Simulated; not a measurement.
# 3-layer 1T-SnSSe (AA) in a perpendicular field

Aim: how the 3-layer 1T-SnSSe (AA) screens a field along its normal, and what the field does to its bands. A positive field points along +c.

Program: an electronic-structure code. Level of theory: plane-wave DFT, PBE-D3(BJ), built-in PAW. Results are calculated unless marked as measured.

## 1. The starting structure

The cell holds 9 atoms: 3 Se, 3 Sn and 3 S. Its edges and angles: a = 3.785 Å, b = 3.785 Å, c = 55.444 Å, α = 90.0°, β = 90.0°, γ = 120.0°. Regions: layer 1: 1T-SnSSe, 3 atoms (1 Se, 1 Sn and 1 S); layer 2: 1T-SnSSe, 3 atoms (1 Se, 1 Sn and 1 S); layer 3: 1T-SnSSe, 3 atoms (1 Se, 1 Sn and 1 S). Vacuum lies along c.

## 2. Relaxation

The starting cell is a guess, so the in-plane lattice and the atoms are relaxed first, with the slab cut off from its images along the normal.

input.yaml reads:

```yaml
crystal:
  lattice:
    - [3.785, 0.0, 0.0]
    - [-1.8925, 3.2779061533, 0.0]
    - [0.0, 0.0, 55.4436130596]
  atoms:
    - { symbol: Se, position: [0.6666666667, 0.3333333333, 0.3895850001] }
    - { symbol: Sn, position: [0.0, 0.0, 0.4103889082] }
    - { symbol: S, position: [0.3333333333, 0.6666666667, 0.4265211034] }
    - { symbol: Se, position: [0.6666666667, 0.3333333333, 0.4815319484] }
    - { symbol: Sn, position: [0.0, 0.0, 0.5023358564] }
    - { symbol: S, position: [0.3333333333, 0.6666666667, 0.5184680516] }
    - { symbol: Se, position: [0.6666666667, 0.3333333333, 0.5734788966] }
    - { symbol: Sn, position: [0.0, 0.0, 0.5942828047] }
    - { symbol: S, position: [0.3333333333, 0.6666666667, 0.6104149999] }
  periodic: [true, true, false]
kpoints:
  mp_grid: { grid: [12, 12, 1] }
hamiltonian:
  xc: pbe
  dispersion: d3bj
scf:
  occupations: { method: fermi_dirac, width: 0.05 }
  convergence: { dr2_threshold: 1.0e-09 }
relax:
  f_tol: 0.004
  max_steps: 90
  cell: {}
output:
  write_potential: true
  write_density: true
  volumetric_format: npy
```

The run is started by

```
dft run input.yaml --threads 4 --pin off --max-ram 6144MiB --backend cpu --events-out ev --progress --plain --runs-dir out
```

Numbers of over 12 decimals in the logs are rounded to 6 here.

Output:

```text
Warning: relax.cell: scf.convergence.dr2_threshold = 1e-9 eV is looser than the 1.81899642724e-10 eV advised for a relaxation that steers and ends on the stress (1e-10 eV for each atom of the cell: 9, times the square of relax.cell.stress_2d_tol = 0.05 N/m over 22.2 Å (the atoms' height at the walk's start and 5 Å past either face), 2.248e-2 GPa, over a crystal's default 0.05). What an SCF threshold leaves in a stress goes as its square root, and in the free energy as the threshold itself, and one threshold admits the most on a small cell: [figures from the program's tests cut] Set scf.convergence.dr2_threshold to 1.81899642724e-10 eV or tighter. [rest of the remark cut]
Engine: dft, x86_64-unknown-linux-gnu
Pseudopotentials: kind: paw
Pseudopotential: Se, paw, valence charge 16, recommended cutoff 420 eV (normal), Se.paw
Pseudopotential: Sn, paw, valence charge 14, recommended cutoff 420 eV (normal), Sn.paw
Pseudopotential: S, paw, valence charge 6, recommended cutoff 420 eV (normal), S.paw
Functional definition: PBE
  parameter kappa = 0.804
  parameter beta = 0.066725
  exchange = pbe_x(kappa = kappa, mu = beta*pi^2/3)
  correlation = pbe_c(beta = beta)
Crystal: 9 atoms, lattice volume = 687.882 Å³
Basis set: ecut = 420 eV, 13481 PW (Γ), exchange–correlation on 54×54×750 points (8 copies of the dense FFT grid, shifted against one another)
Bands: 65, of which v1, the nominal top of the filled ones, is band 54 counted from 1 (53 counted from 0)
Symmetry: 6 space group operations
Space group: P3m1 (ITA 156), of the structure as read, at distance tolerance 8.8e-5 Å
k-points: 19 of 144 (time reversal used)
Non-local potential: Se, projectors of the file, l = 0: 2, l = 1: 2, l = 2: 3, l = 3: 1
Non-local potential: Sn, projectors of the file, l = 0: 2, l = 1: 2, l = 2: 2, l = 3: 2
Non-local potential: S, projectors of the file, l = 0: 2, l = 1: 2, l = 2: 2
PAW form: soft (Blöchl's): semilocal exchange-correlation on the pseudo side does not see the compensation charge
PAW one-centre angular grid: Se, 590 points (default); XC on 64 Gauss nodes
PAW one-centre angular grid: Sn, 590 points (default); XC on 64 Gauss nodes
PAW one-centre angular grid: S, 110 points (default); XC on 64 Gauss nodes
Initial density: superposition of atomic densities (neutral atoms: chi_scale 0, normalization atom), corrected by the library's trained network
Initial wavefunctions: pseudopotential atomic-orbital guess
Functional: x = pbe(κ = 0.804, μ = 0.219515), c = pbe(β = 0.066725)
SCF iter   1: F=—  HF=-37184.026525 eV  |F-HF|=—  |Δ(HF+E_count)|=         —  Δρ=2.46e-3  dr2=8.05e-2  ethr=1.77e-3  ⟨swp⟩=15.4  Hψ=8272  notcnv=0  defer=15
preconditioner: auto → Resta (q_TF=auto, 2.004 Å⁻¹)  ε∞=1.6  [insulator: Δε(μ)=0.794 eV  Ē_g=16.575 eV  σ=0.050 eV  W_gap=1.00  n_scr=100 (ndim 8)  ℏωp=12.5 eV  f_vac=0.715  D(μ)=0.00/eV (n_scr^D=0)  ε∞_Penn≈1.6  vacuum switching on, ρ_ref=2.0e-2 e/Å³]
SCF iter   2: F=—  HF=-37184.005832 eV  |F-HF|=—  |Δ(HF+E_count)|=   2.07e-2  Δρ=9.61e-4  dr2=2.97e-2  ethr=7.46e-5  ⟨swp⟩=3.9  Hψ=2762  notcnv=0  defer=90
SCF iter   3: F=—  HF=-37184.004361 eV  |F-HF|=—  |Δ(HF+E_count)|=   1.47e-3  Δρ=5.72e-4  dr2=1.70e-2  ethr=2.75e-5  ⟨swp⟩=3.3  Hψ=2408  notcnv=0  defer=90
SCF iter   4: F=—  HF=-37184.002609 eV  |F-HF|=—  |Δ(HF+E_count)|=   1.75e-3  Δρ=2.86e-4  dr2=1.62e-3  ethr=1.57e-5  ⟨swp⟩=2.5  Hψ=1717  notcnv=0  defer=90
SCF iter   5: F=—  HF=-37184.002898 eV  |F-HF|=—  |Δ(HF+E_count)|=   2.89e-4  Δρ=1.28e-4  dr2=9.00e-4  ethr=1.50e-6  ⟨swp⟩=3.1  Hψ=2269  notcnv=0  defer=88
SCF iter   6: F=—  HF=-37184.002841 eV  |F-HF|=—  |Δ(HF+E_count)|=   5.71e-5  Δρ=4.86e-5  dr2=1.34e-5  ethr=8.34e-7  ⟨swp⟩=2.7  Hψ=1489  notcnv=0  defer=88
SCF iter   7: F=—  HF=-37184.002782 eV  |F-HF|=—  |Δ(HF+E_count)|=   5.88e-5  Δρ=2.23e-5  dr2=3.75e-6  ethr=1.25e-8  ⟨swp⟩=3.5  Hψ=2833  notcnv=0  defer=82
SCF iter   8: F=—  HF=-37184.002749 eV  |F-HF|=—  |Δ(HF+E_count)|=   3.29e-5  Δρ=9.59e-6  dr2=4.90e-6  ethr=3.48e-9  ⟨swp⟩=3.0  Hψ=2433  notcnv=0  defer=82
SCF iter   9: F=—  HF=-37184.002748 eV  |F-HF|=—  |Δ(HF+E_count)|=   6.68e-7  Δρ=3.93e-6  dr2=2.38e-7  ethr=3.48e-9  ⟨swp⟩=3.1  Hψ=1841  notcnv=0  defer=82
SCF iter  10: F=—  HF=-37184.002748 eV  |F-HF|=—  |Δ(HF+E_count)|=   4.37e-9  Δρ=1.82e-6  dr2=1.84e-8  ethr=2.21e-10  ⟨swp⟩=3.4  Hψ=2654  notcnv=0  defer=82
SCF iter  11: F=—  HF=-37184.002748 eV  |F-HF|=—  |Δ(HF+E_count)|=   3.40e-8  Δρ=5.22e-7  dr2=1.59e-9  ethr=1.71e-11  ⟨swp⟩=2.9  Hψ=2437  notcnv=0  defer=82
SCF iter  12: F=-37184.002748 eV  HF=-37184.002748 eV  |F-HF|=9.90e-10  |Δ(HF+E_count)|=   8.68e-9  Δρ=1.51e-7  dr2=1.88e-10  ethr=1.00e-12  ⟨swp⟩=12.7  Hψ=9601  notcnv=0
SCF 1 converged in 12 iterations: F = -37184.002748 eV  dr2 = 1.88e-10
  greatest PAW one-centre occupation: 1.000 electrons in one spin orbital (limit 2), on the Se atom at site 3 (counted from 0), in its partial waves of l = 2
relax step   1: F+E_penalty+E_count = -37184.00274850 eV  Δ(F+E_penalty+E_count) = +0.000e0 eV  max|allowed force component| = 5.151e0 eV/Å  Δτ_max = 0.0000 Å  P = +54.638 N/m  Ω = 687.882 Å³  fix = [c, alpha, beta]  reactions: c +0.000 N/m  (12 SCF iters, accepted)
Crystal: 9 atoms, lattice volume = 712.430 Å³
Basis set: ecut = 420 eV, 13961 PW (Γ), exchange–correlation on 54×54×750 points (8 copies of the dense FFT grid, shifted against one another)
Initial density: handed on by an earlier stage of this run
Initial wavefunctions: those handed on with the density
iter 1 solved again at ethr=3.26e-4 eV; its pass at ethr=3.10e-3 eV (dr2=3.52e-1 eV) is discarded
SCF iter   1: F=—  HF=-37189.360082 eV  |F-HF|=—  |Δ(HF+E_count)|=         —  Δρ=6.04e-3  dr2=3.48e-1  ethr=3.26e-4  ⟨swp⟩=5.3  Hψ=7706  notcnv=0  defer=3
preconditioner: auto → Resta (q_TF=auto, 1.992 Å⁻¹)  ε∞=1.6  [insulator: Δε(μ)=0.526 eV  Ē_g=16.041 eV  σ=0.050 eV  W_gap=0.98  n_scr=100 (ndim 8)  ℏωp=12.3 eV  f_vac=0.710  D(μ)=0.01/eV (n_scr^D=0)  ε∞_Penn≈1.6  vacuum switching on, ρ_ref=1.9e-2 e/Å³]
SCF iter   2: F=—  HF=-37189.279978 eV  |F-HF|=—  |Δ(HF+E_count)|=   8.01e-2  Δρ=2.86e-3  dr2=6.83e-2  ethr=3.23e-4  ⟨swp⟩=6.4  Hψ=2613  notcnv=0  defer=6
SCF iter   3: F=—  HF=-37189.290813 eV  |F-HF|=—  |Δ(HF+E_count)|=   1.08e-2  Δρ=1.69e-3  dr2=1.88e-1  ethr=6.32e-5  ⟨swp⟩=5.5  Hψ=3205  notcnv=0  defer=77  recentre
SCF iter   4: F=—  HF=-37189.273143 eV  |F-HF|=—  |Δ(HF+E_count)|=   1.77e-2  Δρ=1.07e-3  dr2=1.64e-2  ethr=6.32e-5  ⟨swp⟩=4.6  Hψ=2411  notcnv=0  defer=83
[...]
relax step   6: F+E_penalty+E_count = -37191.77903278 eV  Δ(F+E_penalty+E_count) = -7.924e-2 eV  max|allowed force component| = 1.142e-1 eV/Å  Δτ_max = 0.2000 Å  P = +1.185 N/m  Ω = 679.309 Å³  energy of the carried Pulay correction = +1.229e-3 eV  fix = [c, alpha, beta]  reactions: c +0.000 N/m  (15 SCF iters, accepted)
relax step   7: F+E_penalty+E_count = -37191.82559262 eV  Δ(F+E_penalty+E_count) = -4.656e-2 eV  max|allowed force component| = 8.781e-2 eV/Å  Δτ_max = 0.1920 Å  P = +0.897 N/m  Ω = 675.367 Å³  energy of the carried Pulay correction = +1.800e-3 eV  fix = [c, alpha, beta]  reactions: c +0.000 N/m  (16 SCF iters, accepted)
relax step   8: F+E_penalty+E_count = -37191.83876318 eV  Δ(F+E_penalty+E_count) = -1.317e-2 eV  max|allowed force component| = 5.704e-2 eV/Å  Δτ_max = 0.1341 Å  P = +0.377 N/m  Ω = 675.082 Å³  energy of the carried Pulay correction = +1.841e-3 eV  fix = [c, alpha, beta]  reactions: c +0.000 N/m  (13 SCF iters, accepted)
relax step   9: F+E_penalty+E_count = -37191.84000517 eV  Δ(F+E_penalty+E_count) = -1.242e-3 eV  max|allowed force component| = 1.815e-2 eV/Å  Δτ_max = 0.0579 Å  P = +0.067 N/m  Ω = 675.859 Å³  energy of the carried Pulay correction = +1.729e-3 eV  fix = [c, alpha, beta]  reactions: c +0.000 N/m  (11 SCF iters, accepted)
relax step  10: F+E_penalty+E_count = -37191.83999496 eV  Δ(F+E_penalty+E_count) = +1.021e-5 eV  max|allowed force component| = 4.975e-2 eV/Å  Δτ_max = 0.0233 Å  P = -0.067 N/m  Ω = 676.120 Å³  energy of the carried Pulay correction = +1.691e-3 eV  fix = [c, alpha, beta]  reactions: c -0.000 N/m  (10 SCF iters, accepted)
relax step  11: F+E_penalty+E_count = -37191.84022805 eV  Δ(F+E_penalty+E_count) = -2.331e-4 eV  max|allowed force component| = 8.381e-4 eV/Å  Δτ_max = 0.0060 Å  P = -0.000 N/m  Ω = 676.050 Å³  energy of the carried Pulay correction = +1.701e-3 eV  fix = [c, alpha, beta]  reactions: c -0.000 N/m  (10 SCF iters, accepted)
relax step  12: F+E_penalty+E_count = -37191.83935676 eV  Δ(F+E_penalty+E_count) = +8.713e-4 eV  max|allowed force component| = 1.023e-3 eV/Å  Δτ_max = 0.0000 Å  P = -0.063 N/m  Ω = 676.050 Å³  fix = [c, alpha, beta]  reactions: c -0.000 N/m  stress off target by 6.28e-2 N/m on what of the cell is left free  SCF on the basis re-selected at this cell (its energy is not comparable with the rows above)  (7 SCF iters)
relax step  13: F+E_penalty+E_count = -37191.83939735 eV  Δ(F+E_penalty+E_count) = -4.059e-5 eV  max|allowed force component| = 2.194e-4 eV/Å  Δτ_max = 0.0018 Å  P = -0.003 N/m  Ω = 675.712 Å³  energy of the carried Pulay correction = +2.598e-5 eV  fix = [c, alpha, beta]  reactions: c -0.000 N/m  (8 SCF iters, accepted)
iter 1 solved again at ethr=1.52e-7 eV; its pass at ethr=3.10e-3 eV (dr2=1.64e-4 eV) is discarded
SCF iter   1: F=—  HF=-37191.839401 eV  |F-HF|=—  |Δ(HF+E_count)|=         —  Δρ=5.57e-7  dr2=1.83e-9  ethr=1.52e-7  ⟨swp⟩=7.0  Hψ=12830  notcnv=0
eigensolver tolerance schedule: the retry pair's looser diagonalisation over-reported the residual by 89635.30 of it (diagonalisation noise at an unbounded share of the residual, at the tolerance the schedule requests for it); recorded, not acted on — ethr = c·dr2/N_el stays at c = 1.0e-1
SCF iter   2: F=—  HF=-37191.839376 eV  |F-HF|=—  |Δ(HF+E_count)|=   2.56e-5  Δρ=4.24e-7  dr2=8.90e-9  ethr=1.69e-12  ⟨swp⟩=6.4  Hψ=5058  notcnv=0
SCF iter   3: F=—  HF=-37191.839376 eV  |F-HF|=—  |Δ(HF+E_count)|=  6.18e-10  Δρ=2.82e-7  dr2=1.21e-9  ethr=1.69e-12  ⟨swp⟩=2.5  Hψ=1507  notcnv=0
SCF iter   4: F=-37191.839376 eV  HF=-37191.839376 eV  |F-HF|=6.18e-10  |Δ(HF+E_count)|=  3.20e-10  Δρ=1.71e-7  dr2=1.47e-10  ethr=1.00e-12  ⟨swp⟩=18.2  Hψ=9773  notcnv=0
SCF 14 converged in 4 iterations: F = -37191.839376 eV  dr2 = 1.47e-10
relax step  14: F+E_penalty+E_count = -37191.83937570 eV  Δ(F+E_penalty+E_count) = +2.164e-5 eV  max|allowed force component| = 2.211e-4 eV/Å  Δτ_max = 0.0000 Å  P = -0.003 N/m  Ω = 675.712 Å³  fix = [c, alpha, beta]  reactions: c -0.000 N/m  stress off target by 2.63e-3 N/m on what of the cell is left free  SCF on the basis re-selected at this cell (its energy is not comparable with the rows above)  (4 SCF iters)
basis re-selected at this cell: Δ(F+E_penalty+E_count) = +2.164e-5 eV, ΔP = +0.000 N/m vs the last step (what re-selecting the basis moved, of the pressure what is left beyond the Pulay correction that the steps carried, after the strain that the cell walked since its last selection, with what the two solves' SCF thresholds leave and, on support functions, any second-order correction that the steps lacked; it is no m [...]
SCF converged after 4 iterations
Free energy (F): -37191.839376 eV
Harris-Foulkes:  -37191.839376 eV  (|F-HF|=6.18e-10)
Internal energy: -37191.839256 eV  (E = F + TS)
E sigma→0 (E₀):  -37191.839316 eV
Entropy (-TS):   -0.000120 eV (-0.013 meV/atom)
Fermi energy:    -5.679508 eV
--- Per-component energies (eV) ---
  E_band       = -2942.608690
  E_kinetic    = 1236.676008
  E_local      = -714545.215930  (includes V_loc(G=0)·N_el)
  E_nonlocal   = -1793.467972
  E_hartree    = 356723.785022
  E_xc         = -1746.277452
  E_vxc        = -839.352538  (∫ρ·V_xc dr)
  E_paw        = -19959.866630  (= ΣΔE_a)
  E_vpaw       = -448.815764  (= ΣTr[D̂ρ^β])
  E_aug_tail   = -0.001801  (compensation charges beyond the density's cutoff)
  E_ewald      = 342895.320363
  E_disp       = -2.790863  (pairwise vdW)
  E_smearing   = -0.000120  (= −TS)
  E_closure    = -0.000000  (closes the sum)
  Σ components = -37191.839376   (vs F -37191.839376, Δ=0.00e0)
--- Forces (eV/Å), atoms counted from 1 ---
  atom   1  Se     0.00000000    -0.00000000    -0.00022091
  atom   2  Sn     0.00000000    -0.00000000    -0.00006007
  atom   3  S      0.00000000     0.00000000    -0.00017276
  atom   4  Se     0.00000000    -0.00000000     0.00006988
  atom   5  Sn    -0.00000000    -0.00000000     0.00008438
  atom   6  S      0.00000000     0.00000000     0.00017860
  atom   7  Se    -0.00000000    -0.00000000     0.00005024
  atom   8  Sn     0.00000000    -0.00000000    -0.00011925
  atom   9  S      0.00000000     0.00000000     0.00019146
  max |Σ_I F_I| component: 1.58e-6 eV/Å
--- 2D stress c σ (N/m, compression-positive) ---
       -0.002628      -0.000000      -0.000000
       -0.000000      -0.002628      -0.000000
       -0.000000      -0.000000      -0.000000
  P = ½ c Tr σ = -0.0026 N/m
--- Band table (eV; the first three rows and the last of 19) ---
  k-point 0: bands = [... 50 lower, -6.2296, -6.2296, -6.0240, -6.0240, -4.8205, -4.2301, -3.7118, -3.0644, ... 7 higher]
  k-point 1: bands = [... 50 lower, -6.3917, -6.3005, -6.2405, -6.0279, -4.3729, -3.9741, -3.6387, -2.6383, ... 7 higher]
  k-point 2: bands = [... 50 lower, -6.4808, -6.3513, -6.3021, -6.0754, -4.1092, -3.8638, -3.5964, -2.3042, ... 7 higher]
  k-point 18: bands = [... 50 lower, -7.2200, -7.0769, -6.7094, -6.5912, -4.7041, -4.2228, -3.7360, -1.3033, ... 7 higher]
  the weakly bound empty levels are not read free of the cell's end (no_gap_told)
--- Relaxed structure (12 steps of the walk, 12 accepted, 2 SCFs on fresh bases) ---
  F+E_penalty+E_count = -37191.83937570 eV   max|allowed force component| = 2.211e-4 eV/Å   (the final SCF, on the basis selected at the relaxed cell)
  cell:  # Å, volume = 675.7124 Å³
    - [3.751370, 0.0, 0]
    - [-1.875685, 3.248781, 0]
    - [0, 0, 55.4436130596]
  atoms:
    - { symbol: Se, position: [0.666667, 0.333333, 0.365915] }
    - { symbol: Sn, position: [-2.8736138620937227e-17, 0, 0.395086] }
    - { symbol: S, position: [0.333333, 0.666667, 0.421435] }
    - { symbol: Se, position: [0.666667, 0.333333, 0.472597] }
    - { symbol: Sn, position: [-1.1769115935172777e-18, 0, 0.501709] }
    - { symbol: S, position: [0.333333, 0.666667, 0.528044] }
    - { symbol: Se, position: [0.666667, 0.333333, 0.579195] }
    - { symbol: Sn, position: [2.6397193823130344e-17, 0, 0.608340] }
    - { symbol: S, position: [0.333333, 0.666667, 0.634686] }
```

The job ended after 4.1 min (4 threads of Intel Xeon Platinum 8488C (Sapphire Rapids), shared host; peak memory 1.8 GiB; 16 min of CPU time).

Step by step:

| step | energy less that of the first step (eV) | largest force component (eV/Å) | volume (Å³) |
| --- | --- | --- | --- |
| 1 | 0.0000 | 5.1513 | 687.88 |
| 2 | -5.2699 | 3.0339 | 712.43 |
| 3 | -7.1912 | 1.2904 | 708.28 |
| 4 | -7.5690 | 0.2173 | 699.07 |
| 5 | -7.6970 | 0.1302 | 693.96 |
| 6 | -7.7763 | 0.1142 | 679.31 |
| 7 | -7.8228 | 0.0878 | 675.37 |
| 8 | -7.8360 | 0.0570 | 675.08 |
| 9 | -7.8373 | 0.0182 | 675.86 |
| 10 | -7.8372 | 0.0498 | 676.12 |
| 11 | -7.8375 | 0.0008 | 676.05 |
| 12* | -7.8366 | 0.0010 | 676.05 |
| 13 | -7.8366 | 0.0002 | 675.71 |
| 14* | -7.8366 | 0.0002 | 675.71 |

Relaxation steps marked * repeat the geometry before them on a plane-wave basis chosen anew for their cell, so energy and pressure can jump there.

The run keeps the 6 symmetry operations that it works with, so distortions that break them were not tested.

| cell as run | before | after | change |
| --- | --- | --- | --- |
| a (Å) | 3.785 | 3.751 | -0.9 % |
| b (Å) | 3.785 | 3.751 | -0.9 % |

The atoms that moved most (Å, along periodic axes as changes of fractional coordinates times the final cell, across vacuum about the mean position):

| atom | dx | dy | dz | length |
| --- | --- | --- | --- | --- |
| S9 | 0.000 | 0.000 | 1.346 | 1.346 |
| Se1 | 0.000 | 0.000 | -1.312 | 1.312 |
| Sn2 | 0.000 | 0.000 | -0.848 | 0.848 |
| Sn8 | 0.000 | 0.000 | 0.779 | 0.779 |
| S6 | 0.000 | 0.000 | 0.531 | 0.531 |
| Se4 | 0.000 | 0.000 | -0.495 | 0.495 |
| Se7 | 0.000 | 0.000 | 0.317 | 0.317 |
| S3 | 0.000 | 0.000 | -0.282 | 0.282 |

Numbers from this step:

- energy at zero smearing: -37191.8393 eV

The lattice constant a goes from 3.785 to 3.751 Å.

(Continued in part 2 of 4.)

[Logs are printed without paths, hosts, clocks, repeated set-up lines and the standing remarks that a program may print on its own settings, such as how far it seeks lower states.]

[Hosts, paths, dates, database ids (printed as entryN), source tags and the programs' standing remarks are cut or masked in the printed files.]

[Maps of the electrostatic potential energy from the program leave out the sawtooth potential of an applied field or a dipole correction, so their vacuum need not be flat; planar profiles and work functions include it.]
